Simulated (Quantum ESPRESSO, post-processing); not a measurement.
# 1T-PbI2, 1 layer: parallel layout and speed, part 2 of 2

Which layout of ranks, pools and threads suits 1T-PbI2, 1 layer? The physics should not care; the clock does.

Quantum ESPRESSO 7.5; plane-wave DFT, PBE, SPMS norm-conserving pseudopotentials.

So far. Step 3 (Ground state: 4 ranks, 2 pools, 1 thread a rank): Counted from each run's own zero (the valence top), the vacuum level differs from the first run's by +1 meV. Step 4 (Self-consistent run: 4 ranks, 1 pool, 1 thread a rank): Counted from each run's own zero (the valence top), the vacuum level differs from the first run's by +1 meV.

### 5. SCF with pw.x: 2 ranks, 2 pools, 2 threads a rank

Input file c3.in:

```
&control
  prefix = 'c3'
  outdir = './out'
  pseudo_dir = './pseudo'
  calculation = 'scf'
  tprnfor = .true.
/
&system
  ibrav = 0
  nat = 3
  ntyp = 2
  ecutwfc = 60
  ecutrho = 240
  occupations = 'smearing'
  smearing = 'fd'
  degauss = 0.004
  assume_isolated = 'esm'
  esm_bc = 'bc1'
/
&electrons
  conv_thr = 1e-07
  mixing_beta = 0.4
  electron_maxstep = 120
  mixing_mode = 'local-TF'
/
ATOMIC_SPECIES
  I   126.9045  53_I_7_2.3_2.5_pbe_n_v1.0.upf
  Pb  207.2000  82_Pb_14_3.0_3.1_pbe_n_v1.0.upf
CELL_PARAMETERS angstrom
  4.66000000000000 0.00000000000000 0.00000000000000
  -2.33000000000000 4.03567838163548 0.00000000000000
  0.00000000000000 0.00000000000000 18.78885438199983
ATOMIC_POSITIONS crystal
  I   0.666666666667 0.333333333333 -0.047604136624
  Pb  0.000000000000 0.000000000000 0.000000000000
  I   0.333333333333 0.666666666667 0.047604136624
K_POINTS automatic
  6 6 1 0 0 0
```

Launch:

```bash
> OMP_NUM_THREADS=2 mpirun -n 2 pw.x -nk 2 -in c3.in > c3.out
```

The program printed:

```text
[banner, memory and clock lines left out]
Program PWSCF v.7.5 starts
[...]
Message from routine setup:
[...]
number of electrons       =        28.00
     number of Kohn-Sham states=           18
     kinetic-energy cutoff     =      60.0000  Ry
     charge density cutoff     =     240.0000  Ry
[...]
number of k points=     7  Fermi-Dirac smearing, width (Ry)=  0.0040
[...]
Dense  grid:   149911 G-vectors     FFT dimensions: (  45,  45, 180)
[...]
negative rho (up, down):  6.206E-06 0.000E+00
     Starting wfcs are   17 randomized atomic wfcs +    1 random wfcs
[...]
estimated scf accuracy    <       0.03251863 Ry
[...]
negative rho (up, down):  1.528E-06 0.000E+00
[...]
estimated scf accuracy    <       0.01845528 Ry
[...]
estimated scf accuracy    <       0.00069815 Ry
[...]
estimated scf accuracy    <       0.00040333 Ry
[...]
estimated scf accuracy    <       0.00026046 Ry
[...]
estimated scf accuracy    <       0.00006590 Ry
[...]
estimated scf accuracy    <       0.00005751 Ry
[...]
negative rho (up, down):  3.609E-08 0.000E+00
[...]
estimated scf accuracy    <       0.00001229 Ry
[...]
estimated scf accuracy    <       0.00001604 Ry
[...]
negative rho (up, down):  1.516E-05 0.000E+00
[...]
estimated scf accuracy    <       0.00001166 Ry
[...]
negative rho (up, down):  5.377E-06 0.000E+00
[...]
estimated scf accuracy    <       0.00000082 Ry
[...]
negative rho (up, down):  2.501E-06 0.000E+00
[...]
estimated scf accuracy    <       0.00000129 Ry
[...]
negative rho (up, down):  6.305E-08 0.000E+00
[...]
estimated scf accuracy    <       0.00000128 Ry
[...]
estimated scf accuracy    <       0.00000010 Ry
[...]
the Fermi energy is    -3.7999 ev
!    total energy              =    -177.37448306 Ry
     estimated scf accuracy    <       0.00000002 Ry
     smearing contrib. (-TS)   =      -0.00000002 Ry
     internal energy E=F+TS    =    -177.37448305 Ry
[...]
one-electron contribution =     257.39152114 Ry
     hartree contribution      =    -126.88349894 Ry
     xc contribution           =     -47.78867137 Ry
     ewald contribution        =    -260.09383387 Ry
     convergence has been achieved in  15 iterations
[...]
Total force =     0.233323     Total SCF correction =     0.000065
[...]
```

Elapsed: 99 s, on 2 MPI ranks of Arm Neoverse V2, shared host; peak memory 0.41 GiB.

Read from the output:

| Property | Result |
| --- | --- |
| Fermi energy | -3.800 eV |
| valence top, on the run's zero | -4.561 eV |
| conduction bottom, on the run's zero | -2.999 eV |
| vacuum line at the lower end of the cell, over the valence top | 4.561 eV |
| vacuum line at the upper end of the cell, over the valence top | 4.561 eV |

The program's own clock; routines nest. Time by routine:

```csv
routine,wall time (s),calls
PWSCF,98.25,1
electrons,96.06,1
c_bands,76.08,16
fftw,75.32,9750
cegterg,70.29,64
h_psi,68.13,585
vloc_psi,65.94,585
sum_band,12.58,16
mix_rho,5.86,16
ffts,3.05,1406
init_run,1.69,1
v_of_rho,1.39,16
wfcinit,1.24,1
calbec,1.1,601
```

Counted from each run's own zero (the valence top), the vacuum level differs from the first run's by +0 meV.

### 6. Self-consistent run: 2 ranks, 1 pool, 2 threads a rank

c4.in is the input of step 5 with these lines changed:

```diff
@@ -1,3 +1,3 @@
 &control
-  prefix = 'c3'
+  prefix = 'c4'
   outdir = './out'
```

Launch:

```bash
> OMP_NUM_THREADS=2 mpirun -n 2 pw.x -nk 1 -in c4.in > c4.out
```

The program printed:

```text
[banner, memory and clock lines left out]
Program PWSCF v.7.5 starts
[...]
Message from routine setup:
[...]
number of electrons       =        28.00
     number of Kohn-Sham states=           18
     kinetic-energy cutoff     =      60.0000  Ry
     charge density cutoff     =     240.0000  Ry
[...]
number of k points=     7  Fermi-Dirac smearing, width (Ry)=  0.0040
[...]
Dense  grid:   149911 G-vectors     FFT dimensions: (  45,  45, 180)
[...]
negative rho (up, down):  6.206E-06 0.000E+00
     Starting wfcs are   17 randomized atomic wfcs +    1 random wfcs
[...]
estimated scf accuracy    <       0.03240546 Ry
[...]
negative rho (up, down):  1.846E-06 0.000E+00
[...]
estimated scf accuracy    <       0.01846789 Ry
[...]
estimated scf accuracy    <       0.00074430 Ry
[...]
estimated scf accuracy    <       0.00043306 Ry
[...]
estimated scf accuracy    <       0.00028272 Ry
[...]
estimated scf accuracy    <       0.00007932 Ry
[...]
estimated scf accuracy    <       0.00007458 Ry
[...]
estimated scf accuracy    <       0.00001613 Ry
[...]
estimated scf accuracy    <       0.00005241 Ry
[...]
negative rho (up, down):  1.304E-06 0.000E+00
[...]
estimated scf accuracy    <       0.00002778 Ry
[...]
estimated scf accuracy    <       0.00000113 Ry
[...]
estimated scf accuracy    <       0.00000312 Ry
[...]
estimated scf accuracy    <       0.00000050 Ry
[...]
estimated scf accuracy    <       0.00000022 Ry
[...]
the Fermi energy is    -3.8016 ev
!    total energy              =    -177.37448301 Ry
     estimated scf accuracy    <       0.00000005 Ry
     smearing contrib. (-TS)   =      -0.00000002 Ry
     internal energy E=F+TS    =    -177.37448299 Ry
[...]
one-electron contribution =     257.38833668 Ry
     hartree contribution      =    -126.88018418 Ry
     xc contribution           =     -47.78880161 Ry
     ewald contribution        =    -260.09383387 Ry
     convergence has been achieved in  15 iterations
[...]
Total force =     0.233143     Total SCF correction =     0.000378
[...]
```

It took 30 s on 2 MPI ranks; peak memory 0.3 GiB.

Numbers from this step:

| Property | Result |
| --- | --- |
| Fermi energy | -3.802 eV |
| valence top, on the run's zero | -4.563 eV |
| conduction bottom, on the run's zero | -3.001 eV |
| vacuum line at the lower end of the cell, over the valence top | 4.563 eV |
| vacuum line at the upper end of the cell, over the valence top | 4.563 eV |

The program's own clock; routines nest. Time by routine:

```
     routine  wall time (s)  calls
       PWSCF          29.65      1
   electrons          28.68      1
     c_bands          21.95     16
     cegterg          20.91    112
       h_psi          18.04    968
    vloc_psi          16.02    968
        fftw          15.57  17172
     mix_rho           3.47     16
    sum_band           2.47     16
        ffts           1.97   1434
      calbec           1.03    996
h_psi:calbec           0.98    968
  add_vuspsi           0.97    968
    v_of_rho           0.82     16
```

Counted from each run's own zero (the valence top), the vacuum level differs from the first run's by +2 meV.

### 7. SCF with pw.x: 1 rank, 1 pool, 4 threads a rank

c5.in is the input of step 6 with these lines changed:

```diff
@@ -1,3 +1,3 @@
 &control
-  prefix = 'c4'
+  prefix = 'c5'
   outdir = './out'
```

Launch:

```bash
> OMP_NUM_THREADS=4 pw.x -nk 1 -in c5.in > c5.out
```

The program printed:

```text
[banner, memory and clock lines left out]
Program PWSCF v.7.5 starts
[...]
Message from routine setup:
[...]
number of electrons       =        28.00
     number of Kohn-Sham states=           18
     kinetic-energy cutoff     =      60.0000  Ry
     charge density cutoff     =     240.0000  Ry
[...]
number of k points=     7  Fermi-Dirac smearing, width (Ry)=  0.0040
[...]
Dense  grid:   149911 G-vectors     FFT dimensions: (  45,  45, 180)
[...]
negative rho (up, down):  6.206E-06 0.000E+00
     Starting wfcs are   17 randomized atomic wfcs +    1 random wfcs
[...]
estimated scf accuracy    <       0.03256289 Ry
[...]
negative rho (up, down):  1.821E-06 0.000E+00
[...]
estimated scf accuracy    <       0.01852690 Ry
[...]
estimated scf accuracy    <       0.00073541 Ry
[...]
estimated scf accuracy    <       0.00041403 Ry
[...]
estimated scf accuracy    <       0.00028580 Ry
[...]
estimated scf accuracy    <       0.00007279 Ry
[...]
estimated scf accuracy    <       0.00008408 Ry
[...]
estimated scf accuracy    <       0.00002476 Ry
[...]
estimated scf accuracy    <       0.00004509 Ry
[...]
negative rho (up, down):  5.135E-07 0.000E+00
[...]
estimated scf accuracy    <       0.00001258 Ry
[...]
estimated scf accuracy    <       0.00000767 Ry
[...]
estimated scf accuracy    <       0.00000853 Ry
[...]
negative rho (up, down):  4.264E-07 0.000E+00
[...]
estimated scf accuracy    <       0.00000105 Ry
[...]
estimated scf accuracy    <       0.00000012 Ry
[...]
the Fermi energy is    -3.8006 ev
!    total energy              =    -177.37448306 Ry
     estimated scf accuracy    <       0.00000002 Ry
     smearing contrib. (-TS)   =      -0.00000002 Ry
     internal energy E=F+TS    =    -177.37448304 Ry
[...]
one-electron contribution =     257.39146535 Ry
     hartree contribution      =    -126.88340933 Ry
     xc contribution           =     -47.78870519 Ry
     ewald contribution        =    -260.09383387 Ry
     convergence has been achieved in  15 iterations
[...]
Total force =     0.233394     Total SCF correction =     0.000067
[...]
```

It took 4.1 min on 1 MPI rank; peak memory 0.25 GiB.

Numbers from this step:

```
Fermi energy                                                   : -3.801 eV
valence top, on the run's zero                                 : -4.562 eV
conduction bottom, on the run's zero                           : -3.000 eV
vacuum line at the lower end of the cell, over the valence top : 4.562 eV
vacuum line at the upper end of the cell, over the valence top : 4.562 eV
```

The program's own clock; routines nest. Time by routine:

```
  routine  wall time (s)  calls
    PWSCF          243.1      1
electrons          238.7      1
     fftw          222.3  17222
  c_bands          196.1     16
  cegterg            194    112
    h_psi          193.3   1066
 vloc_psi            191   1066
 sum_band          37.24     16
  mix_rho           3.94     16
 init_run            3.7      1
  wfcinit           3.23      1
     ffts           1.81   1434
 v_of_rho            1.5     16
   calbec           1.17   1094
```

Counted from each run's own zero (the valence top), the vacuum level differs from the first run's by +1 meV.

### 8. Self-consistent run: 2 ranks, 2 pools, 1 thread a rank

c6.in is the input of step 7 with these lines changed:

```diff
@@ -1,3 +1,3 @@
 &control
-  prefix = 'c5'
+  prefix = 'c6'
   outdir = './out'
```

Launch:

```bash
> OMP_NUM_THREADS=1 mpirun -n 2 pw.x -nk 2 -in c6.in > c6.out
```

The program printed:

```text
[banner, memory and clock lines left out]
Program PWSCF v.7.5 starts
[...]
Message from routine setup:
[...]
number of electrons       =        28.00
     number of Kohn-Sham states=           18
     kinetic-energy cutoff     =      60.0000  Ry
     charge density cutoff     =     240.0000  Ry
[...]
number of k points=     7  Fermi-Dirac smearing, width (Ry)=  0.0040
[...]
Dense  grid:   149911 G-vectors     FFT dimensions: (  45,  45, 180)
[...]
negative rho (up, down):  6.206E-06 0.000E+00
     Starting wfcs are   17 randomized atomic wfcs +    1 random wfcs
[...]
estimated scf accuracy    <       0.03251863 Ry
[...]
negative rho (up, down):  1.528E-06 0.000E+00
[...]
estimated scf accuracy    <       0.01845528 Ry
[...]
estimated scf accuracy    <       0.00069815 Ry
[...]
estimated scf accuracy    <       0.00040333 Ry
[...]
estimated scf accuracy    <       0.00026046 Ry
[...]
estimated scf accuracy    <       0.00006590 Ry
[...]
estimated scf accuracy    <       0.00005751 Ry
[...]
negative rho (up, down):  3.648E-08 0.000E+00
[...]
estimated scf accuracy    <       0.00001229 Ry
[...]
estimated scf accuracy    <       0.00001604 Ry
[...]
negative rho (up, down):  1.149E-05 0.000E+00
[...]
estimated scf accuracy    <       0.00001167 Ry
[...]
negative rho (up, down):  2.679E-06 0.000E+00
[...]
estimated scf accuracy    <       0.00000082 Ry
[...]
negative rho (up, down):  1.997E-06 0.000E+00
[...]
estimated scf accuracy    <       0.00000130 Ry
[...]
negative rho (up, down):  3.537E-07 0.000E+00
[...]
estimated scf accuracy    <       0.00000130 Ry
[...]
estimated scf accuracy    <       0.00000012 Ry
[...]
the Fermi energy is    -3.7999 ev
!    total energy              =    -177.37448305 Ry
     estimated scf accuracy    <       0.00000004 Ry
     smearing contrib. (-TS)   =      -0.00000002 Ry
     internal energy E=F+TS    =    -177.37448304 Ry
[...]
one-electron contribution =     257.39103666 Ry
     hartree contribution      =    -126.88305291 Ry
     xc contribution           =     -47.78863291 Ry
     ewald contribution        =    -260.09383387 Ry
     convergence has been achieved in  15 iterations
[...]
Total force =     0.233303     Total SCF correction =     0.000066
[...]
```

Run time: 53 s. Hardware: 2 MPI ranks; peak memory 0.4 GiB; 1.8 min of CPU time.

Numbers from this step:

```
Fermi energy                                                   : -3.800 eV
valence top, on the run's zero                                 : -4.561 eV
conduction bottom, on the run's zero                           : -2.999 eV
vacuum line at the lower end of the cell, over the valence top : 4.561 eV
vacuum line at the upper end of the cell, over the valence top : 4.561 eV
```

The program's own clock; routines nest. Time by routine:

```
     routine  wall time (s)  calls
       PWSCF          52.64      1
   electrons          51.22      1
     c_bands          35.53     16
     cegterg          32.18     64
       h_psi          27.21    581
        fftw          24.32   9666
    vloc_psi          23.42    581
     mix_rho          10.04     16
        ffts           5.77   1406
    sum_band           3.89     16
  add_vuspsi           1.92    581
      calbec           1.88    597
h_psi:calbec           1.78    581
    v_of_rho           1.61     16
```

Counted from each run's own zero (the valence top), the vacuum level differs from the first run's by +0 meV.

### 9. Self-consistent run: 1 rank, 1 pool, 1 thread a rank

c7.in is the input of step 8 with these lines changed:

```diff
@@ -1,3 +1,3 @@
 &control
-  prefix = 'c6'
+  prefix = 'c7'
   outdir = './out'
```

Launch:

```bash
> OMP_NUM_THREADS=1 pw.x -nk 1 -in c7.in > c7.out
```

The program printed:

```text
[banner, memory and clock lines left out]
Program PWSCF v.7.5 starts
[...]
Message from routine setup:
[...]
number of electrons       =        28.00
     number of Kohn-Sham states=           18
     kinetic-energy cutoff     =      60.0000  Ry
     charge density cutoff     =     240.0000  Ry
[...]
number of k points=     7  Fermi-Dirac smearing, width (Ry)=  0.0040
[...]
Dense  grid:   149911 G-vectors     FFT dimensions: (  45,  45, 180)
[...]
negative rho (up, down):  6.206E-06 0.000E+00
     Starting wfcs are   17 randomized atomic wfcs +    1 random wfcs
[...]
estimated scf accuracy    <       0.03256289 Ry
[...]
negative rho (up, down):  1.821E-06 0.000E+00
[...]
estimated scf accuracy    <       0.01852690 Ry
[...]
estimated scf accuracy    <       0.00073541 Ry
[...]
estimated scf accuracy    <       0.00041403 Ry
[...]
estimated scf accuracy    <       0.00028580 Ry
[...]
estimated scf accuracy    <       0.00007279 Ry
[...]
estimated scf accuracy    <       0.00008408 Ry
[...]
estimated scf accuracy    <       0.00002476 Ry
[...]
estimated scf accuracy    <       0.00004509 Ry
[...]
negative rho (up, down):  4.751E-07 0.000E+00
[...]
estimated scf accuracy    <       0.00001257 Ry
[...]
estimated scf accuracy    <       0.00000769 Ry
[...]
estimated scf accuracy    <       0.00000854 Ry
[...]
negative rho (up, down):  6.227E-08 0.000E+00
[...]
estimated scf accuracy    <       0.00000106 Ry
[...]
estimated scf accuracy    <       0.00000012 Ry
[...]
the Fermi energy is    -3.8006 ev
!    total energy              =    -177.37448306 Ry
     estimated scf accuracy    <       0.00000002 Ry
     smearing contrib. (-TS)   =      -0.00000002 Ry
     internal energy E=F+TS    =    -177.37448304 Ry
[...]
one-electron contribution =     257.39149720 Ry
     hartree contribution      =    -126.88344199 Ry
     xc contribution           =     -47.78870438 Ry
     ewald contribution        =    -260.09383387 Ry
     convergence has been achieved in  15 iterations
[...]
Total force =     0.233393     Total SCF correction =     0.000073
[...]
```

Run time: 82 s. Hardware: 1 MPI rank; peak memory 0.28 GiB.

This step gave:

```
Fermi energy                                                   : -3.801 eV
valence top, on the run's zero                                 : -4.562 eV
conduction bottom, on the run's zero                           : -3.000 eV
vacuum line at the lower end of the cell, over the valence top : 4.562 eV
vacuum line at the upper end of the cell, over the valence top : 4.562 eV
```

The program's own clock; routines nest. Time by routine:

| routine | wall time (s) | calls |
| --- | --- | --- |
| PWSCF | 81.32 | 1 |
| electrons | 79.38 | 1 |
| c_bands | 60.65 | 16 |
| cegterg | 58.58 | 112 |
| h_psi | 49.48 | 1066 |
| fftw | 44.1 | 17222 |
| vloc_psi | 42.59 | 1066 |
| mix_rho | 10.4 | 16 |
| sum_band | 6.79 | 16 |
| ffts | 5.98 | 1434 |
| add_vuspsi | 3.5 | 1066 |
| calbec | 3.42 | 1094 |
| h_psi:calbec | 3.23 | 1066 |
| v_of_rho | 1.62 | 16 |

Counted from each run's own zero (the valence top), the vacuum level differs from the first run's by +1 meV.

### 10. The series side by side

All levels:

```csv
level,vacuum level over the valence top (eV),its change from the first (meV),energy from the first (meV an atom),SCF iterations,wall time (s),peak memory (GiB),CPU time (s)
"4 ranks, 4 pools, 1 thread a rank",4.56,0,0,15,33.84,0.65,135
"4 ranks, 2 pools, 1 thread a rank",4.561,0.98,-2.27e-4,17,31.75,0.48,126.7
"4 ranks, 1 pool, 1 thread a rank",4.562,1.2,-2.27e-4,15,23.39,0.39,93.2
"2 ranks, 2 pools, 2 threads a rank",4.561,0.42,-2.27e-4,15,98.8,0.41,248.5
"2 ranks, 1 pool, 2 threads a rank",4.563,2.42,0,15,30.19,0.3,95.8
"1 rank, 1 pool, 4 threads a rank",4.562,1.17,-2.27e-4,15,243.6,0.25,423.3
"2 ranks, 2 pools, 1 thread a rank",4.561,0.42,-1.81e-4,15,53.19,0.4,106.2
"1 rank, 1 pool, 1 thread a rank",4.562,1.17,-2.27e-4,15,81.8,0.28,81.78
```

### 11. Worked from the printed numbers

Efficiency = (t₁ n₁)/(t₂ n₂) an iteration = (81.8/15 × 1) / (23.4/15 × 4) = 0.87.

### 12. What came out

| Item | Value |
| --- | --- |
| fastest | 4 ranks, 1 pool, 1 thread a rank: 23 s, 15 iterations |
| slowest that converged | 1 rank, 1 pool, 4 threads a rank: 4.1 min, 15 iterations |
| largest change of the vacuum level | 2 meV |

**Reading.** The fastest choice is 4 ranks, 1 pool, 1 thread a rank: 23 s, 15 iterations. From 1 to 4 cores the time an iteration falls from 5.5 to 1.6 s, a parallel efficiency of 87 % by this measure and of 87 % in wall time; iterations differ in number and cost. On all 4 cores the layouts span 1.6 s (4 ranks, 1 pool, 1 thread a rank) to 16 s an iteration (1 rank, 1 pool, 4 threads a rank), and 0.25 to 0.65 GiB. Some layouts with several threads a rank ran hardly faster than one core, or slower; the cause (binding, or neighbours on the host) was not examined. The vacuum level differs by up to 2 meV between layouts, the slack that the SCF threshold leaves. Iteration counts run from 15 to 17 with the layout alone. The times come from a shared host and are rough. Peak memory is sampled during the run and can miss the peak. The geometry is as built, not relaxed.

[Logs are printed without paths, hosts, clocks, repeated set-up lines and the standing remarks that a program may print on its own settings, such as how far it seeks lower states.]

[Hosts, paths, dates, database ids (printed as entryN), source tags and the programs' standing remarks are cut or masked in the printed files.]

[Maps of the electrostatic potential energy from the unnamed code leave out the sawtooth potential of an applied field or a dipole correction, so their vacuum need not be flat; planar profiles and work functions include it.]
